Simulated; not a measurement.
# Lattice dynamics of SrCl (built on the sites of a database entry of CaCl)

How does SrCl (built on the sites of a database entry of CaCl) vibrate, and is this structure a minimum?

Method: DFT PBEsol, scalar-relativistic, plane waves, PAW.

The structure was built from a prototype and need not be the compound's stable phase.

### Step 1. Starting point

Symmetry: P4/nmm, No. 129, tetragonal system. Conventional cell: a = 4.131 Å, b = 4.131 Å, c = 7.360 Å, α = 90.00°, β = 90.00°, γ = 90.00°. Nearest to Sr lie 5 Cl at 3.15 to 3.32 Å. Cl has 5 Sr at 3.15 to 3.32 Å nearest. Farther neighbours and most contacts between anions are not listed.

### Step 2. Rough relaxation

A rough relaxation comes first, because large forces or stress need no tight tolerances yet.

Contents of input.yaml:

```yaml
crystal:
  lattice:
    - [4.13128, 0.0, 0.0]
    - [0.0, 4.13128, 0.0]
    - [0.0, 0.0, 7.36034]
  atoms:
    - { symbol: Sr, position: [0.0, 0.5, 0.146] }
    - { symbol: Sr, position: [0.5, 0.0, 0.854] }
    - { symbol: Cl, position: [0.0, 0.5, 0.695] }
    - { symbol: Cl, position: [0.5, 0.0, 0.305] }
kpoints:
  mp_grid: { grid: [6, 6, 4] }
hamiltonian:
  xc: pbesol
scf:
  occupations: { method: gaussian, width: 0.1 }
output:
  forces: true
  stress: true
  eigenvalues: true
relax:
  adjacent_minimum: "off"
  f_tol: 0.05
  max_steps: 80
  cell: { stress_tol: 0.5 }
```

The run is started by

```sh
dft run input.yaml --threads 8 --pin off --max-ram 14336MiB --backend cpu --events-out ev --progress --plain --runs-dir out
```

Numbers of over 12 decimals in the logs are rounded to 6 here.

The program printed:

```text
The last accepted step is kept in <dir> (removed where the run ends without a failure and the disk answers)
Engine: dft, aarch64-unknown-linux-gnu
Pseudopotentials: kind: paw
Pseudopotential: Sr, paw, valence charge 10, recommended cutoff 420 eV (normal), Sr.paw
Pseudopotential: Cl, paw, valence charge 7, recommended cutoff 420 eV (normal), Cl.paw
Functional definition: PBEsol
  exchange = pbesol_x
[...]
F+E_penalty+E_count = -9113.13060846 eV   max|allowed force component| = 2.716e-2 eV/Å   (the final SCF, on the basis selected at the relaxed cell)
  cell:  # Å, volume = 122.5828 Å³
    - [3.998475, 0, 0.0]
    - [0, 3.998475, 0.0]
    - [0.0, 0.0, 7.667269]
  atoms:
    - { symbol: Sr, position: [0, 0.500000, 0.223692] }
    - { symbol: Sr, position: [0.500000, 0, 0.776308] }
    - { symbol: Cl, position: [0, 0.500000, 0.627016] }
    - { symbol: Cl, position: [0.500000, 0, 0.372984] }
[key lines of the parts left out:]
SCF converged after 4 iterations
Free energy (F): -9113.130608 eV
Fermi energy:    7.707865 eV
P = ⅓ Tr σ = 0.0075 GPa (0.075 kbar)
```

Wall time 5.8 s (8 threads of Arm Neoverse V2, shared host); peak memory 0.49 GiB; 40 s of CPU time.

The steps of the relaxation:

| step | energy less that of the first step (eV) | largest force component (eV/Å) | pressure (GPa) | volume (Å³) |
| --- | --- | --- | --- | --- |
| 1 | 0.0000 | 1.2110 | 0.73 | 125.62 |
| 2 | -0.4149 | 0.9167 | 0.27 | 127.11 |
| 3 | -0.8013 | 0.6308 | -0.22 | 127.19 |
| 4 | -1.1549 | 0.5731 | -0.50 | 125.94 |
| 5 | -1.3000 | 0.2120 | 0.02 | 123.96 |
| 6 | -1.3262 | 0.0659 | 0.13 | 122.45 |
| 7 | -1.3290 | 0.0271 | 0.01 | 122.58 |
| 8* | -1.3290 | 0.0272 | 0.01 | 122.58 |

Relaxation steps marked * repeat the geometry before them on a plane-wave basis chosen anew for their cell, so energy and pressure can jump there.

Forces are held to the 16 operations that the run works with; a distortion that breaks them can't arise in this run.

```csv
"conventional cell, symmetrised",before,after,change
a (Å),4.131,3.998,-3.2 %
b (Å),4.131,3.998,-3.2 %
c (Å),7.360,7.667,+4.2 %
volume (Å³/atom),31.41,30.65,-2.4 %
```

The atoms that moved most (Å, as changes of fractional coordinates times the final cell):

| atom | dx | dy | dz | length |
| --- | --- | --- | --- | --- |
| Sr2 | 0.000 | 0.000 | -0.596 | 0.596 |
| Sr1 | 0.000 | 0.000 | 0.596 | 0.596 |
| Cl4 | 0.000 | 0.000 | 0.521 | 0.521 |
| Cl3 | 0.000 | 0.000 | -0.521 | 0.521 |

The relaxed structure:

```xyz
4
Lattice="3.9985 0.0000 0.0000 0.0000 3.9985 0.0000 0.0000 0.0000 7.6673" Properties=species:S:1:pos:R:3 pbc="T T T"
Sr    0.0000    1.9992    1.7151
Sr    1.9992    0.0000    5.9522
Cl    0.0000    1.9992    4.8075
Cl    1.9992    0.0000    2.8598
```

Numbers from this step:

| Property | Result |
| --- | --- |
| pressure | 0.007478 GPa |
| volume per atom | 30.65 Å³ |
| gap on the k-mesh | 0 eV |

In this step the volume went from 31.41 to 30.65 Å³/atom.

### Step 3. Bringing the structure to rest

The cell and atoms are relaxed, since residual forces and stress would shift the frequencies.

Contents of input.yaml:

```yaml
crystal:
  lattice:
    - [3.9984749823, 0.0, 0.0]
    - [0.0, 3.9984749823, 0.0]
    - [0.0, 0.0, 7.6672694566]
  atoms:
    - { symbol: Sr, position: [0.0, 0.5, 0.2236924353] }
    - { symbol: Sr, position: [0.5, 0.0, 0.7763075647] }
    - { symbol: Cl, position: [0.0, 0.5, 0.6270159338] }
    - { symbol: Cl, position: [0.5, 0.0, 0.3729840662] }
kpoints:
  mp_grid: { grid: [10, 10, 6] }
hamiltonian:
  xc: pbesol
scf:
  occupations: { method: gaussian, width: 0.1 }
output:
  forces: true
  stress: true
  eigenvalues: true
  write_density: true
  write_potential: true
  elf: true
  volumetric_format: npy
relax:
  adjacent_minimum: "off"
  f_tol: 0.005
  max_steps: 80
  cell: { stress_tol: 0.05 }
```

The program printed:

```text
[...]
Crystal: 4 atoms, lattice volume = 122.583 Å³
Basis set: ecut = 420 eV, 2417 PW (Γ), exchange–correlation on 54×54×108 points (8 copies of the dense FFT grid, shifted against one another)
Bands: 21, of which v1, the nominal top of the filled ones, is band 17 counted from 1 (16 counted from 0)
Symmetry: 16 space group operations
[...]
k-points: 84 of 600
[...]
SCF iter   1: F=—  HF=-9113.148179 eV  |F-HF|=—  |Δ(HF+E_count)|=         —  Δρ=4.52e-3  dr2=8.61e-2  ethr=1.77e-3  ⟨swp⟩=10.2  Hψ=11638  notcnv=0
[...]
SCF iter   8: F=-9113.127206 eV  HF=-9113.127206 eV  |F-HF|=3.32e-9  |Δ(HF+E_count)|=   1.81e-8  Δρ=2.53e-6  dr2=7.78e-9  ethr=2.94e-10  ⟨swp⟩=14.1  Hψ=16143  notcnv=0
SCF 1 converged in 8 iterations: F = -9113.127206 eV  dr2 = 7.78e-9
[...]
relax step   1: F+E_penalty+E_count = -9113.12720633 eV  Δ(F+E_penalty+E_count) = +0.000e0 eV  max|allowed force component| = 5.091e-2 eV/Å  Δτ_max = 0.0000 Å  P = -0.014 GPa  Ω = 122.583 Å³  (8 SCF iters, dr2 threshold 1.00e-7 eV, accepted)
Crystal: 4 atoms, lattice volume = 123.155 Å³
[...]
SCF iter   7: F=-9113.127323 eV  HF=-9113.127323 eV  |F-HF|=1.46e-9  |Δ(HF+E_count)|=   1.08e-7  Δρ=3.25e-6  dr2=2.24e-8  ethr=4.77e-10  ⟨swp⟩=12.5  Hψ=15772  notcnv=0
SCF 2 converged in 7 iterations: F = -9113.127323 eV  dr2 = 2.24e-8
relax step   2: F+E_penalty+E_count = -9113.12732338 eV  Δ(F+E_penalty+E_count) = -1.170e-4 eV  max|allowed force component| = 4.358e-2 eV/Å  Δτ_max = 0.0188 Å  P = -0.083 GPa  Ω = 123.155 Å³  energy of the carried Pulay correction = -8.625e-6 eV  (7 SCF iters, dr2 threshold 1.62e-7 eV, accepted)
Crystal: 4 atoms, lattice volume = 122.641 Å³
[...]
SCF iter   6: F=-9113.128010 eV  HF=-9113.128010 eV  |F-HF|=2.23e-8  |Δ(HF+E_count)|=   3.17e-7  Δρ=6.92e-6  dr2=1.02e-7  ethr=3.49e-10  ⟨swp⟩=10.2  Hψ=16124  notcnv=0
SCF 3 converged in 6 iterations: F = -9113.128010 eV  dr2 = 1.02e-7
relax step   3: F+E_penalty+E_count = -9113.12801023 eV  Δ(F+E_penalty+E_count) = -6.869e-4 eV  max|allowed force component| = 1.647e-3 eV/Å  Δτ_max = 0.0119 Å  P = -0.001 GPa  Ω = 122.641 Å³  energy of the carried Pulay correction = -8.816e-7 eV  (6 SCF iters, dr2 threshold 1.19e-7 eV, accepted)
[...]
SCF iter   7: F=-9113.128011 eV  HF=-9113.128011 eV  |F-HF|=1.82e-12  |Δ(HF+E_count)|=  1.27e-11  Δρ=3.48e-8  dr2=2.52e-12  ethr=1.00e-12  ⟨swp⟩=8.5  Hψ=10490  notcnv=0
SCF 4 converged in 7 iterations: F = -9113.128011 eV  dr2 = 2.52e-12
relax step   4: F+E_penalty+E_count = -9113.12801107 eV  Δ(F+E_penalty+E_count) = -8.382e-7 eV  max|allowed force component| = 1.574e-3 eV/Å  Δτ_max = 0.0000 Å  P = -0.000 GPa  Ω = 122.641 Å³  stress off target by 4.01e-2 GPa  SCF on the basis re-selected at this cell (its energy is not comparable with the rows above)  (7 SCF iters)
basis re-selected at this cell: Δ(F+E_penalty+E_count) = -8.382e-7 eV, ΔP = +0.000 GPa vs the last step (what re-selecting the basis moved, of the pressure what is left beyond the Pulay correction that the steps carried, after the strain that the cell walked since its last selection, with what the two solves' SCF thresholds leave and, on support functions, any second-order correction that the steps lacked; it is no m [...]
SCF converged after 7 iterations
Free energy (F): -9113.128011 eV
[...]
Internal energy: -9113.118502 eV  (E = F + TS)
E sigma→0 (E₀):  -9113.123256 eV
Entropy (-TS):   -0.009509 eV (-2.377 meV/atom)
Fermi energy:    7.732111 eV
[...]
--- Forces (eV/Å), atoms counted from 1 ---
  atom   1  Sr     0.00000000     0.00000000    -0.00157376
  atom   2  Sr     0.00000000     0.00000000     0.00157376
  atom   3  Cl     0.00000000     0.00000000    -0.00018186
  atom   4  Cl     0.00000000     0.00000000     0.00018186
  max |Σ_I F_I| component: 2.17e-19 eV/Å
--- Stress (GPa, compression-positive) ---
       -0.020726       0.000000       0.000000
        0.000000      -0.020726       0.000000
        0.000000       0.000000       0.040120
  P = ⅓ Tr σ = -0.0004 GPa (-0.004 kbar)
--- Band table (eV; the first three rows and the last of 84) ---
  k-point 0: bands = [... 13 lower, 2.0449, 2.6560, 2.6560, 5.7531, 7.4250, 8.2593, 9.0423, 10.2181]
  k-point 1: bands = [... 13 lower, 1.9884, 2.6568, 2.6568, 5.9206, 7.4677, 8.1865, 8.9431, 10.1654]
  k-point 2: bands = [... 13 lower, 1.8809, 2.6583, 2.6583, 6.3025, 7.5888, 8.0078, 8.6177, 10.2908]
  k-point 83: bands = [... 13 lower, 1.7017, 2.1900, 2.1900, 8.4344, 8.4344, 9.8191, 9.8191, 11.1023]
--- Relaxed structure (3 steps of the walk, 3 accepted, 1 SCFs on fresh bases) ---
[...]
cell:  # Å, volume = 122.6412 Å³
    - [4.001119, 0, 0.0]
    - [0, 4.001119, 0.0]
    - [0.0, 0.0, 7.660788]
  atoms:
    - { symbol: Sr, position: [0, 0.5, 0.224594] }
    - { symbol: Sr, position: [0.5, 0, 0.775406] }
    - { symbol: Cl, position: [0, 0.5, 0.628642] }
    - { symbol: Cl, position: [0.5, 0, 0.371358] }
```

Elapsed: 7.6 s, on 8 threads; peak memory 0.58 GiB.

The steps of the relaxation:

```
step  energy less that of the first step (eV)  largest force component (eV/Å)  pressure (GPa)  volume (Å³)
   1                                   0.0000                          0.0509           -0.01       122.58
   2                                  -0.0001                          0.0436           -0.08       123.16
   3                                  -0.0008                          0.0016            0.00       122.64
  4*                                  -0.0008                          0.0016            0.00       122.64
```

Relaxation steps marked * repeat the geometry before them on a plane-wave basis chosen anew for their cell, so energy and pressure can jump there.

Forces are held to the 16 operations that the run works with; a distortion that breaks them can't arise in this run.

```
conventional cell, symmetrised  before  after  change
                         a (Å)   3.998  4.001  +0.1 %
                         b (Å)   3.998  4.001  +0.1 %
                         c (Å)   7.667  7.661  -0.1 %
              volume (Å³/atom)   30.65  30.66  +0.0 %
```

The atoms that moved most (Å, as changes of fractional coordinates times the final cell):

| atom | dx | dy | dz | length |
| --- | --- | --- | --- | --- |
| Cl4 | 0.000 | 0.000 | -0.012 | 0.012 |
| Cl3 | 0.000 | 0.000 | 0.012 | 0.012 |
| Sr1 | 0.000 | 0.000 | 0.007 | 0.007 |
| Sr2 | 0.000 | 0.000 | -0.007 | 0.007 |

Final coordinates:

```cif
data_structure
_symmetry_space_group_name_H-M 'P 1'
_symmetry_Int_Tables_number 1
_cell_length_a 4.0011
_cell_length_b 4.0011
_cell_length_c 7.6608
_cell_angle_alpha 90.000
_cell_angle_beta 90.000
_cell_angle_gamma 90.000
_cell_volume 122.64
loop_
_atom_site_label
_atom_site_type_symbol
_atom_site_fract_x
_atom_site_fract_y
_atom_site_fract_z
_atom_site_occupancy
Sr1 Sr 0.00000 0.50000 0.22459 1
Sr2 Sr 0.50000 0.00000 0.77541 1
Cl3 Cl 0.00000 0.50000 0.62864 1
Cl4 Cl 0.50000 0.00000 0.37136 1
```

Numbers from this step:

| Property | Result |
| --- | --- |
| pressure | -4.44e-4 GPa |
| volume per atom | 30.66 Å³ |

ELF in the ac plane at fractional y = 0.000, with atoms of Sr and Cl within 0.2 Å of it. It is the smooth field of the valence electrons, not physical close to the nuclei.

Values, 24 rows by 14 columns, each cell a mean:
```
0.85 0.79 0.57 0.32 0.13 0.08 0.08 0.08 0.08 0.09 0.19 0.38 0.68 0.81
0.71 0.57 0.27 0.13 0.13 0.23 0.36 0.39 0.32 0.20 0.11 0.15 0.39 0.62
0.41 0.26 0.10 0.13 0.42 0.68 0.81 0.82 0.78 0.63 0.28 0.11 0.14 0.31
0.14 0.09 0.09 0.32 0.77 0.85 0.77 0.72 0.82 0.85 0.62 0.23 0.06 0.10
0.06 0.04 0.12 0.49 0.85 0.81 0.37 0.18 0.57 0.83 0.77 0.36 0.05 0.04
0.03 0.03 0.12 0.51 0.85 0.80 0.28 0.09 0.51 0.83 0.78 0.38 0.04 0.03
0.03 0.03 0.07 0.36 0.79 0.85 0.72 0.65 0.79 0.85 0.67 0.25 0.03 0.03
0.03 0.03 0.03 0.14 0.55 0.78 0.85 0.85 0.84 0.75 0.38 0.09 0.03 0.03
0.03 0.03 0.02 0.03 0.12 0.28 0.44 0.47 0.39 0.24 0.07 0.03 0.02 0.03
0.02 0.02 0.02 0.02 0.04 0.07 0.10 0.11 0.09 0.06 0.03 0.02 0.02 0.02
0.02 0.02 0.03 0.06 0.18 0.30 0.40 0.41 0.37 0.28 0.13 0.05 0.02 0.02
0.01 0.02 0.09 0.27 0.58 0.74 0.82 0.84 0.80 0.71 0.46 0.21 0.05 0.02
0.02 0.04 0.24 0.53 0.78 0.85 0.88 0.88 0.87 0.84 0.71 0.46 0.13 0.03
0.03 0.10 0.44 0.71 0.85 0.85 0.76 0.70 0.80 0.86 0.81 0.66 0.28 0.07
0.04 0.14 0.55 0.78 0.86 0.81 0.48 0.32 0.64 0.83 0.85 0.74 0.37 0.10
0.04 0.15 0.55 0.78 0.87 0.83 0.57 0.43 0.69 0.85 0.85 0.75 0.38 0.10
0.04 0.10 0.42 0.70 0.84 0.86 0.83 0.80 0.84 0.86 0.81 0.65 0.27 0.08
0.04 0.06 0.24 0.49 0.72 0.79 0.82 0.83 0.82 0.78 0.64 0.42 0.14 0.05
0.05 0.05 0.10 0.21 0.40 0.53 0.62 0.64 0.60 0.51 0.32 0.17 0.07 0.05
0.11 0.10 0.10 0.10 0.14 0.19 0.23 0.24 0.22 0.17 0.12 0.10 0.10 0.10
0.30 0.28 0.22 0.18 0.13 0.11 0.11 0.11 0.11 0.12 0.15 0.19 0.25 0.28
0.63 0.61 0.53 0.44 0.31 0.24 0.19 0.18 0.21 0.26 0.36 0.46 0.57 0.61
0.82 0.80 0.74 0.64 0.48 0.36 0.28 0.26 0.30 0.39 0.55 0.67 0.77 0.81
0.87 0.85 0.76 0.62 0.39 0.24 0.16 0.14 0.18 0.27 0.48 0.66 0.81 0.86
```
Columns run along a (4.0 Å), rows up along c (7.7 Å). Atoms in or near the plane, at fractional coordinates: Sr at (0.50, 0.78), Cl at (0.50, 0.37).

Valence density in the ac plane at fractional y = 0.000, with atoms of Sr and Cl within 0.2 Å of it. It is the smooth field of the valence electrons, not physical close to the nuclei.

Ten even steps from '_' (0.0 e/Å³) to '@' (2.6 e/Å³), each cell a mean:
```
____________________________
____________....____________
________..::====--..________
________::**@@@@%%++..______
______..==@@@@##@@%%::______
______..++@@%%**@@%%--______
________--**@@@@@@++..______
________..--++++==::________
____________......__________
____________________________
____________________________
__________....::....________
________..::==++==::..______
______..--++**++**==::______
______..==**--__++**::..____
______..--**==::++++::..____
________::==****++--..______
________..::----::..________
______________..____________
____________________________
____________________________
____________________________
____________________________
____________________________
```
Columns run along a (4.0 Å), rows up along c (7.7 Å). Atoms in or near the plane, at fractional coordinates: Sr at (0.50, 0.78), Cl at (0.50, 0.37).

Electrostatic potential energy in the ac plane at fractional y = 0.000, with atoms of Sr and Cl within 0.2 Å of it. With pseudopotentials it is smooth inside the atoms' cores, unlike the true potential.

Ten even steps from '_' (-86 eV) to '@' (11 eV), each cell a mean:
```
@@@@@@@@@@@@@@@@@@@@@@@@@@@@
@@@@@@@@@@@@%%%%%%@@@@@@@@@@
@@@@@@@@%%%%****##%%@@@@@@@@
@@@@@@%%##==..__::++%%@@@@@@
@@@@@@%%**..______--##%%@@@@
@@@@@@%%**..______::##%%@@@@
@@@@@@%%##==____..++%%@@@@@@
@@@@@@@@%%##++++**##%%@@@@@@
@@@@@@@@@@%%%%%%%%@@@@@@@@@@
@@@@@@@@@@@@@@@@@@@@@@@@@@@@
@@@@@@@@@@@@@@@@@@@@@@@@@@@@
@@@@@@@@@@@@@@@@@@@@@@@@@@@@
@@@@@@@@@@%%######%%@@@@@@@@
@@@@@@@@%%**====++**@@@@@@@@
@@@@@@@@##++----==++%%@@@@@@
@@@@@@@@##++----==**%%@@@@@@
@@@@@@@@%%##++++**##@@@@@@@@
@@@@@@@@@@@@%%%%%%@@@@@@@@@@
@@@@@@@@@@@@@@@@@@@@@@@@@@@@
@@@@@@@@@@@@@@@@@@@@@@@@@@@@
@@@@@@@@@@@@@@@@@@@@@@@@@@@@
@@@@@@@@@@@@@@@@@@@@@@@@@@@@
@@@@@@@@@@@@@@@@@@@@@@@@@@@@
@@@@@@@@@@@@@@@@@@@@@@@@@@@@
```
Columns run along a (4.0 Å; values clipped at the 3rd and 97th percentile), rows up along c (7.7 Å). Atoms in or near the plane, at fractional coordinates: Sr at (0.50, 0.78), Cl at (0.50, 0.37).

In this step the volume went from 30.65 to 30.66 Å³/atom.

### Step 4. Relaxing to small forces for the phonons

Phonons need a cell at rest on their own settings, so the relaxation is repeated with tight tolerances on forces and stress on the k mesh and occupations of the first response run.

Contents of input.yaml:

```yaml
crystal:
  lattice:
    - [4.0011186014, 0.0, 0.0]
    - [0.0, 4.0011186014, 0.0]
    - [0.0, 0.0, 7.6607878123]
  atoms:
    - { symbol: Sr, position: [0.0, 0.5, 0.2245944036] }
    - { symbol: Sr, position: [0.5, 0.0, 0.7754055964] }
    - { symbol: Cl, position: [0.0, 0.5, 0.6286415358] }
    - { symbol: Cl, position: [0.5, 0.0, 0.3713584642] }
kpoints:
  mp_grid: { grid: [10, 10, 6] }
hamiltonian:
  xc: pbesol
scf:
  occupations: { method: methfessel_paxton, width: 0.15 }
output:
  forces: true
  stress: true
  eigenvalues: true
relax:
  adjacent_minimum: "off"
  f_tol: 0.001
  max_steps: 60
  cell: { stress_tol: 0.01 }
```

The program printed:

```text
[...]
Crystal: 4 atoms, lattice volume = 122.641 Å³
Basis set: ecut = 420 eV, 2417 PW (Γ), exchange–correlation on 54×54×108 points (8 copies of the dense FFT grid, shifted against one another)
Bands: 21, of which v1, the nominal top of the filled ones, is band 17 counted from 1 (16 counted from 0)
Symmetry: 16 space group operations
[...]
k-points: 84 of 600
[...]
--- Relaxed structure (5 steps of the walk, 4 accepted, 1 SCFs on fresh bases) ---
[...]
cell:  # Å, volume = 122.6110 Å³
    - [3.997816, 0, 0]
    - [0.0, 3.997816, 0]
    - [0, 0, 7.671564]
  atoms:
    - { symbol: Sr, position: [0, 0.500000, 0.224435] }
    - { symbol: Sr, position: [0.500000, 0, 0.775565] }
    - { symbol: Cl, position: [0, 0.500000, 0.628564] }
    - { symbol: Cl, position: [0.500000, 0.0, 0.371436] }
[key lines of the parts left out:]
SCF converged after 6 iterations
Free energy (F): -9113.123367 eV
Fermi energy:    7.734031 eV
P = ⅓ Tr σ = 0.0017 GPa (0.017 kbar)
```

Run time: 10 s. Hardware: 8 threads; peak memory 0.58 GiB.

The steps of the relaxation:

```
step  energy less that of the first step (eV)  largest force component (eV/Å)  pressure (GPa)  volume (Å³)
   1                                   0.0000                          0.0030            0.00       122.64
   2                                   0.0000                          0.0046           -0.01       122.68
   3                                   0.0003                          0.0353            0.00       122.50
   4                                   0.0000                          0.0046            0.00       122.62
   5                                   0.0000                          0.0003            0.00       122.61
  6*                                   0.0000                          0.0003            0.00       122.61
```

Relaxation steps marked * repeat the geometry before them on a plane-wave basis chosen anew for their cell, so energy and pressure can jump there. Relaxation step 3 was tried and not accepted.

The run keeps the 16 symmetry operations that it works with, so distortions that break them were not tested.

| conventional cell, symmetrised | before | after | change |
| --- | --- | --- | --- |
| a (Å) | 4.001 | 3.998 | -0.1 % |
| b (Å) | 4.001 | 3.998 | -0.1 % |
| c (Å) | 7.661 | 7.672 | +0.1 % |
| volume (Å³/atom) | 30.66 | 30.65 | -0.0 % |

This step gave:

```yaml
pressure: 0.001651 GPa
volume_per_atom: 30.65 Å³
```

The largest force component left is 0.26 meV/Å and the pressure is 0.002 GPa, within the tolerances set. The cell now holds 30.65 Å³/atom.

(Part 1 of 2 ends here.)

[Logs are printed without paths, hosts, clocks, repeated set-up lines and the standing remarks that a program may print on its own settings, such as how far it seeks lower states.]

[Hosts, paths, dates, database ids (printed as entryN), source tags and the programs' standing remarks are cut or masked in the printed files.]
